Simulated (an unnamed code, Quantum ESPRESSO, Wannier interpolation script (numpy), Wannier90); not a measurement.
# Spin Hall response of honeycomb sheet of AsSb

Aim: the intrinsic spin Hall conductivity of honeycomb sheet of AsSb and its change with filling.

Program: the unnamed code. Level of theory: PBE, plane waves, spinors with spin–orbit coupling; Wannier interpolation. Results are calculated unless marked as measured.

## 1. The starting structure

The cell holds 2 atoms: 1 As and 1 Sb. Its edges and angles: a = 3.754 Å, b = 3.754 Å, c = 14.400 Å, α = 90.0°, β = 90.0°, γ = 120.0°. own sheet built from covalent radii, 13 A of vacuum; start for a relaxation. Vacuum lies along c.

 

## 2. Coarse relaxation

The built sheet is only a guess, so atoms and in-plane cell are relaxed first, cheaply: no spin–orbit coupling and a coarse mesh. The height of the cell is held.

The input, input.yaml:

```yaml
crystal:
  lattice:
    - [3.753558, 0.0, 0.0]
    - [-1.876779, 3.250677, 0.0]
    - [0.0, 0.0, 14.4]
  atoms:
    - { symbol: As, position: [0.33333333, 0.66666667, 0.54861111] }
    - { symbol: Sb, position: [0.66666667, 0.33333333, 0.45138889] }
kpoints:
  mp_grid: { grid: [5, 5, 1] }
scf:
  occupations: { method: fermi_dirac, width: 0.05 }
  max_iter: 100
  lower_state_search: "off"
hamiltonian:
  xc: pbe
  pseudopotentials: { kind: paw, paw: { folder: soft_1 } }
relax:
  adjacent_minimum: "off"
  f_tol: 0.05
  max_steps: 40
  cell: { fix: [c, alpha, beta] }
```

Launch:

```sh
$ dft run input.yaml --threads 4 --pin off --max-ram 10240MiB --backend cpu --events-out ev --progress --plain --runs-dir out
```

Numbers of over 12 decimals in the logs are rounded to 6 here.

The program printed:

```text
Engine: dft, aarch64-unknown-linux-gnu
Pseudopotentials: kind: paw
Pseudopotential: As, paw, valence charge 15, recommended cutoff 420 eV (normal), soft_1/As.paw
Pseudopotential: Sb, paw, valence charge 15, recommended cutoff 420 eV (normal), soft_1/Sb.paw
Functional definition: PBE
  parameter kappa = 0.804
  parameter beta = 0.066725
  exchange = pbe_x(kappa = kappa, mu = beta*pi^2/3)
[...]
P = ⅓ Tr σ = 0.0071 GPa (0.071 kbar)
--- Relaxed structure (5 steps of the walk, 4 accepted, 1 SCFs on fresh bases) ---
  F+E_penalty+E_count = -11340.58405456 eV   max|allowed force component| = 3.136e-3 eV/Å   (the final SCF, on the basis selected at the relaxed cell)
  cell:  # Å, volume = 187.6984 Å³
    - [3.879571, 0, 0]
    - [-1.939786, 3.359807, 0]
    - [0, 0, 14.4]
  atoms:
    - { symbol: As, position: [0.333333, 0.666667, 0.552134] }
    - { symbol: Sb, position: [0.666667, 0.333333, 0.447866] }
[key lines of the parts left out:]
SCF converged after 7 iterations
Free energy (F): -11340.584055 eV
Fermi energy:    -0.383528 eV
```

Elapsed: 3.2 s, on 4 threads of Arm Neoverse V2, shared host; peak memory 0.41 GiB.

Step by step:

```
step  energy less that of the first step (eV)  largest force component (eV/Å)  pressure (GPa)  volume (Å³)
   1                                   0.0000                          1.7225            2.34       175.70
   2                                   0.1063                          2.1299           -1.25       180.73
   3                                  -0.1580                          0.2063            0.12       183.35
   4                                  -0.1653                          0.0117            0.04       186.92
   5                                  -0.1655                          0.0035            0.01       187.70
  6*                                  -0.1660                          0.0031            0.01       187.70
```

Relaxation steps marked * repeat the geometry before them on a plane-wave basis chosen anew for their cell, so energy and pressure can jump there. Relaxation step 2 was tried and not accepted.

The run keeps the 6 symmetry operations that it works with, so distortions that break them were not tested.

```
cell as run  before  after  change
      a (Å)   3.754  3.880  +3.4 %
      b (Å)   3.754  3.880  +3.4 %
```

The atoms that moved most (Å, along periodic axes as changes of fractional coordinates times the final cell, across vacuum about the mean position):

```
atom     dx     dy      dz  length
 As1  0.000  0.000   0.051   0.051
 Sb2  0.000  0.000  -0.051   0.051
```

Final coordinates:

```cif
data_structure
_symmetry_space_group_name_H-M 'P 1'
_symmetry_Int_Tables_number 1
_cell_length_a 3.8796
_cell_length_b 3.8796
_cell_length_c 14.4000
_cell_angle_alpha 90.000
_cell_angle_beta 90.000
_cell_angle_gamma 120.000
_cell_volume 187.70
loop_
_atom_site_label
_atom_site_type_symbol
_atom_site_fract_x
_atom_site_fract_y
_atom_site_fract_z
_atom_site_occupancy
As1 As 0.33333 0.66667 0.55213 1
Sb2 Sb 0.66667 0.33333 0.44787 1
```

## 3. Relaxation

A finer mesh and a tighter force limit carry the relaxation on; a new start also renews the basis for the changed cell.

input.yaml, the sections that differ from step 2:

```yaml
crystal:
  lattice:
    - [3.8795713202, 0.0, 0.0]
    - [-1.9397856601, 3.3598073191, 0.0]
    - [0.0, 0.0, 14.4]
  atoms:
    - { symbol: As, position: [0.3333333333, 0.6666666667, 0.5521335154] }
    - { symbol: Sb, position: [0.6666666667, 0.3333333333, 0.4478664846] }
kpoints:
  mp_grid: { grid: [7, 7, 1] }
relax:
  adjacent_minimum: "off"
  f_tol: 0.01
  max_steps: 60
  cell: { fix: [c, alpha, beta] }
# scf, hamiltonian: as in step 2
```

The program printed:

```text
[...]
Crystal: 2 atoms, lattice volume = 187.698 Å³
Basis set: ecut = 420 eV, 3721 PW (Γ), exchange–correlation on 54×54×200 points (8 copies of the dense FFT grid, shifted against one another)
Bands: 19, of which v1, the nominal top of the filled ones, is band 15 counted from 1 (14 counted from 0)
Symmetry: 6 space group operations
[...]
k-points: 8 of 49 (time reversal used)
[...]
-0.000000      -0.039343      -0.000000
        0.000000       0.000000      -0.011618
  P = ⅓ Tr σ = -0.0301 GPa (-0.301 kbar)
--- Relaxed structure (3 steps of the walk, 2 accepted, 1 SCFs on fresh bases) ---
[...]
cell:  # Å, volume = 187.2035 Å³
    - [3.874453, 0.0, 0]
    - [-1.937226, 3.355375, 0]
    - [0, 0, 14.4]
  atoms:
    - { symbol: As, position: [0.333333, 0.666667, 0.552285] }
    - { symbol: Sb, position: [0.666667, 0.333333, 0.447715] }
[key lines of the parts left out:]
SCF converged after 6 iterations
Free energy (F): -11340.621999 eV
Fermi energy:    -0.420462 eV
```

Wall time 2.9 s (4 threads); peak memory 0.42 GiB; 10 s of CPU time.

Step by step:

```
step  energy less that of the first step (eV)  largest force component (eV/Å)  pressure (GPa)  volume (Å³)
   1                                   0.0000                          0.0198           -0.04       187.70
   2                                   0.0001                          0.0876           -0.06       186.66
   3                                  -0.0002                          0.0084           -0.03       187.20
  4*                                  -0.0002                          0.0084           -0.03       187.20
```

Relaxation steps marked * repeat the geometry before them on a plane-wave basis chosen anew for their cell, so energy and pressure can jump there. Relaxation step 2 was tried and not accepted.

Forces are held to the 6 operations that the run works with; a distortion that breaks them can't arise in this run.

```
cell as run  before  after  change
      a (Å)   3.880  3.874  -0.1 %
      b (Å)   3.880  3.874  -0.1 %
```

The relaxed structure:

```xyz
2
Lattice="3.8745 0.0000 0.0000 -1.9372 3.3554 0.0000 0.0000 0.0000 14.4000" Properties=species:S:1:pos:R:3
As    0.0000    2.2369    7.9529
Sb    1.9372    1.1185    6.4471
```

## 4. Self-consistent run

A spin Hall current needs spin–orbit coupling here, so the states are spinors from the start. The run fixes the density and the energy scale for the windows of the Wannier step. A path through the zone is solved too, as a test for the model.

The input, input.yaml:

```yaml
crystal:
  lattice:
    - [3.8744529207, 0.0, 0.0]
    - [-1.9372264604, 3.3553746551, 0.0]
    - [0.0, 0.0, 14.4]
  atoms:
    - { symbol: As, position: [0.3333333333, 0.6666666667, 0.5522851833] }
    - { symbol: Sb, position: [0.6666666667, 0.3333333333, 0.4477148167] }
kpoints:
  mp_grid: { grid: [6, 6, 1] }
  band_path:
    path:
      - [0.0, 0.0, 0.0]
      - [0.5, 0.0, 0.0]
      - [0.3333333333, 0.3333333333, 0.0]
      - [0.0, 0.0, 0.0]
    npoints: 15
scf:
  occupations: { method: fermi_dirac, width: 0.05 }
  n_extra_bands: 8
  max_iter: 120
  lower_state_search: "off"
hamiltonian:
  xc: pbe
  pseudopotentials: { kind: paw_fr, paw: { folder: soft_1 } }
magnetization:
  noncollinear: true
  spin_orbit: true
output:
  write_bands: true
  eigenvalues: true
checkpoint:
  write: ck
```

The program printed:

```text
[...]
non-collinear run that drives no moment, with spin-orbit: no starting moment large enough to seed its density (crystal.atoms[].spin), no starting occupations that ask for one, no magnetisation constraint and no magnetic field, so the semilocal B_xc is pinned to zero
Crystal: 2 atoms, lattice volume = 187.203 Å³
Basis set: ecut = 420 eV, 3673 PW (Γ)
Bands: 38, of which v1, the nominal top of the filled ones, is band 30 counted from 1 (29 counted from 0)
Symmetry: 6 space group operations + 6 with time reversal
[...]
k-points: 7 of 36 (time reversal used)
Projection manifold: j_resolved (fully-relativistic pseudo-atomic orbitals)
[...]
SCF iter   1: F=—  HF=-11343.247316 eV  |F-HF|=—  |Δ(HF+E_count)|=         —  Δρ=1.39e-2  dr2=6.60e-1  dr2_m=0.00e0 (ungated)  ethr=2.12e-3  |M|=0.00e0 ∫|m|=0.00e0 μB  |m|>n=0.0e0 m-floor=0.0e0 τ_xc=0.0e0  β_m=0.30  ⟨swp⟩=1.1  Hψ=1852  notcnv=0
[...]
spin=Noncollinear: Resta preconditioning applied to the charge; magnetization (m_x, m_y, m_z) channels mix plain (no charge-response kernel on spin).
SCF iter   2: F=—  HF=-11343.166793 eV  |F-HF|=—  |Δ(HF+E_count)|=   8.05e-2  Δρ=9.07e-3  dr2=1.53e-1  dr2_m=0.00e0 (ungated)  ethr=2.12e-3  |M|=0.00e0 ∫|m|=0.00e0 μB  |m|>n=0.0e0 m-floor=0.0e0 τ_xc=0.0e0  β_m=0.36  ⟨swp⟩=3.1  Hψ=557  notcnv=0  defer=8
[...]
SCF iter   8: F=-11343.147156 eV  HF=-11343.147156 eV  |F-HF|=3.38e-8  |Δ(HF+E_count)|=   1.83e-7  Δρ=4.04e-6  dr2=2.43e-8  dr2_m=0.00e0 (ungated)  ethr=3.33e-10  |M|=0.00e0 ∫|m|=0.00e0 μB  |m|>n=0.0e0 m-floor=0.0e0 τ_xc=0.0e0  ⟨swp⟩=10.3  Hψ=1075  notcnv=0
SCF 1 converged in 8 iterations: F = -11343.147156 eV  dr2 = 2.43e-8
[...]
NSCF: frozen V_eff on 46 k-points
SCF converged after 8 iterations
Magnetization: |M| = 0.0000 μB,  M = (+0.0000, +0.0000, +0.0000) μB
Absolute magnetization: 0.0000 μB (∫|m|)
  site 0: m = (+0.0000, +0.0000, +0.0000) μB, |m| = 0.0000 μB  (R = 1.11 Å)
  site 1: m = (+0.0000, +0.0000, +0.0000) μB, |m| = 0.0000 μB  (R = 1.11 Å)
Free energy (F): -11343.147156 eV
[...]
Internal energy: -11343.147156 eV  (E = F + TS)
E sigma→0 (E₀):  -11343.147156 eV
Entropy (-TS):   -0.000000 eV (-0.000 meV/atom)
Fermi energy:    -0.361705 eV
[...]
--- Band table (eV; the first three rows and the last of 7) ---
  k-point 0: bands = [... 26 lower, -1.2270, -1.2270, -0.9867, -0.9867, 0.5429, 0.5429, 1.9466, 1.9466, ... 4 higher]
  k-point 1: bands = [... 26 lower, -1.8187, -1.7699, -1.4600, -1.4437, 0.9196, 0.9501, 2.3501, 2.5068, ... 4 higher]
  k-point 2: bands = [... 26 lower, -2.5392, -2.5077, -1.8667, -1.8010, 0.3302, 0.3950, 2.3199, 2.4042, ... 4 higher]
  k-point 6: bands = [... 26 lower, -3.2195, -3.0343, -2.7896, -2.7256, 0.6178, 0.6959, 2.5341, 2.7102, ... 4 higher]
```

It took 11 s on 4 threads; peak memory 0.85 GiB; 41 s of CPU time.

This step gave:

```yaml
fermi_energy: -0.3617 eV
gap_the_smaller_of_mesh_and_path: 1.315 eV
```

The run, held to time reversal, converged; its Fermi energy lies at -0.36 eV on this program's zero.

## 5. Topological invariants

The run restarts from the converged density, follows the filled states over planes of the zone, and reads parities where the symmetry of the state allows it.

input.yaml, the sections that differ from step 4:

```yaml
kpoints:
  mp_grid: { grid: [6, 6, 1] }
checkpoint:
  read: ck
output:
  topological_invariants: true
# crystal, scf, hamiltonian, magnetization: as in step 4
```

The program printed:

```text
[...]
Crystal: 2 atoms, lattice volume = 187.203 Å³
Basis set: ecut = 420 eV, 3673 PW (Γ)
Bands: 38, of which v1, the nominal top of the filled ones, is band 30 counted from 1 (29 counted from 0)
Symmetry: 6 space group operations + 6 with time reversal
[...]
k-points: 7 of 36 (time reversal used)
[...]
--- Topological invariants of the lowest 30 bands, as many as the electrons (of this functional, at the state reached) ---
  two sampled axes: the sheet's index is ν = 0
  bands 30 and 31 are separated throughout the plane, as estimated from the states at the SCF's k-points
  smallest direct gap kept (no minimum is searched for): 1.5296 eV, known to 3.7e-4 eV, at k = (0.0000, 0.0000, 0.0000) in reciprocal vectors
  plane       ν
  k3 = 0      0
[key lines of the parts left out:]
Converged-ψ floor refinement (derivative, response, wavefunction or occupation consumer): ⟨swp⟩=6.3  Hψ=1945  notcnv=0
SCF converged after 3 iterations
Magnetization: |M| = 0.0000 μB,  M = (+0.0000, +0.0000, +0.0000) μB
Free energy (F): -11343.147156 eV
Fermi energy:    -0.361647 eV
```

Wall time 9.4 s (4 threads); peak memory 0.87 GiB.

Planes of the zone:

```
normal   place  result
    b3  centre   ν = 0
```

The Z₂ index is 0: no edge states are protected by time reversal.

## 6. Overlaps and projections

Hall sums need up to millions of k-points, far too many to solve directly. Wannier functions carry the Hamiltonian from a coarse mesh to any point. States in the frozen window are kept exactly on the mesh, and the wide outer window gives the s and p orbitals states to project on.

Trial orbitals: As 4s, As 4p, Sb 5s and Sb 5p (16 spinor functions). The windows are counted from -0.33 eV, midway between the highest filled and the lowest empty state of the run before: outer to 10.0 eV above it, frozen to 2.4 eV.

input.yaml: that of step 5 with these lines changed.

```diff
@@ -24,2 +24,10 @@
 output:
-  topological_invariants: true
+  wannier:
+    kmesh: [4, 4, 1]
+    projections:
+      - { species: As, l: s, shell: 4 }
+      - { species: As, l: p, shell: 4 }
+      - { species: Sb, l: s, shell: 5 }
+      - { species: Sb, l: p, shell: 5 }
+    seedname: w
+    disentanglement: { window: [-13.54, 9.67], frozen_window: [-13.54, 2.02] }
```

The program printed:

```text
[...]
Crystal: 2 atoms, lattice volume = 187.203 Å³
Basis set: ecut = 420 eV, 3673 PW (Γ)
Bands: 38, of which v1, the nominal top of the filled ones, is band 30 counted from 1 (29 counted from 0)
Symmetry: 6 space group operations + 6 with time reversal
[...]
k-points: 7 of 36 (time reversal used)
Projection manifold: j_resolved (fully-relativistic pseudo-atomic orbitals)
[...]
SCF iter   3: F=-11343.147156 eV  HF=-11343.147156 eV  |F-HF|=1.33e-8  |Δ(HF+E_count)|=   1.16e-8  Δρ=2.07e-6  dr2=6.72e-9  dr2_m=0.00e0 (ungated)  ethr=5.53e-11  |M|=0.00e0 ∫|m|=0.00e0 μB  |m|>n=0.0e0 m-floor=0.0e0 τ_xc=0.0e0  ⟨swp⟩=1.0  Hψ=618  notcnv=0
SCF 1 converged in 3 iterations: F = -11343.147156 eV  dr2 = 6.72e-9
[...]
WARN: eigensolver did not converge in 6 slots of this pass, the one above among them; of largest residual over every band (k=4): 2 band(s) unlocked (lowest unlocked band 36, counted from 0; max residual 4.73e-3 eV among the unlocked bands, 4.73e-3 eV over every band); of lowest unlocked band (k=0): band 36
the Wannier pass solved 6 of the 16 points of its mesh, and has the states at the others by symmetry: states obtained by the crystal's operations at points that were solved too leave a residual of 3.46e-13 eV (read by the count's bands and the next), within 6.67e-6 eV
[...]
SCF converged after 3 iterations
Magnetization: |M| = 0.0000 μB,  M = (+0.0000, +0.0000, +0.0000) μB
Absolute magnetization: 0.0000 μB (∫|m|)
  site 0: m = (+0.0000, +0.0000, +0.0000) μB, |m| = 0.0000 μB  (R = 1.11 Å)
  site 1: m = (+0.0000, +0.0000, +0.0000) μB, |m| = 0.0000 μB  (R = 1.11 Å)
Free energy (F): -11343.147156 eV
[...]
Internal energy: -11343.147156 eV  (E = F + TS)
E sigma→0 (E₀):  -11343.147156 eV
Entropy (-TS):   -0.000000 eV (-0.000 meV/atom)
Fermi energy:    -0.361647 eV
[...]
--- Band table (eV; the first three rows and the last of 7) ---
  k-point 0: bands = [... 26 lower, -1.2269, -1.2269, -0.9867, -0.9867, 0.5430, 0.5430, 1.9467, 1.9467, ... 4 higher]
  k-point 1: bands = [... 26 lower, -1.8186, -1.7698, -1.4599, -1.4437, 0.9197, 0.9502, 2.3501, 2.5068, ... 4 higher]
  k-point 2: bands = [... 26 lower, -2.5391, -2.5076, -1.8666, -1.8010, 0.3303, 0.3950, 2.3199, 2.4043, ... 4 higher]
  k-point 6: bands = [... 26 lower, -3.2195, -3.0342, -2.7896, -2.7256, 0.6179, 0.6960, 2.5342, 2.7102, ... 4 higher]
```

Run time: 14 s. Hardware: 4 threads; peak memory 0.83 GiB; 51 s of CPU time.

The run warns that some states missed the solver's threshold; the test on the path below shows whether that reached the model.

The run wrote the overlaps, projections and energies for the next step.

(Continued in part 2 of 2.)

[Logs and program files are shortened in this print: banners, set-up blocks, solver, clock and traceback lines can be left out without a mark of their own.]

[Logs are printed without paths, hosts, clocks, repeated set-up lines and the standing remarks that a program may print on its own settings, such as how far it seeks lower states.]

[Hosts, paths, dates, database ids (printed as entryN), source tags and the programs' standing remarks are cut or masked in the printed files.]

[Where a cell is said to come from a database of computed structures, the database is the Materials Project.]

[Lattice constants of own cells that a recipe calls measured were typed without a cited source.]

[This study's Quantum ESPRESSO runs used version 7.5.]
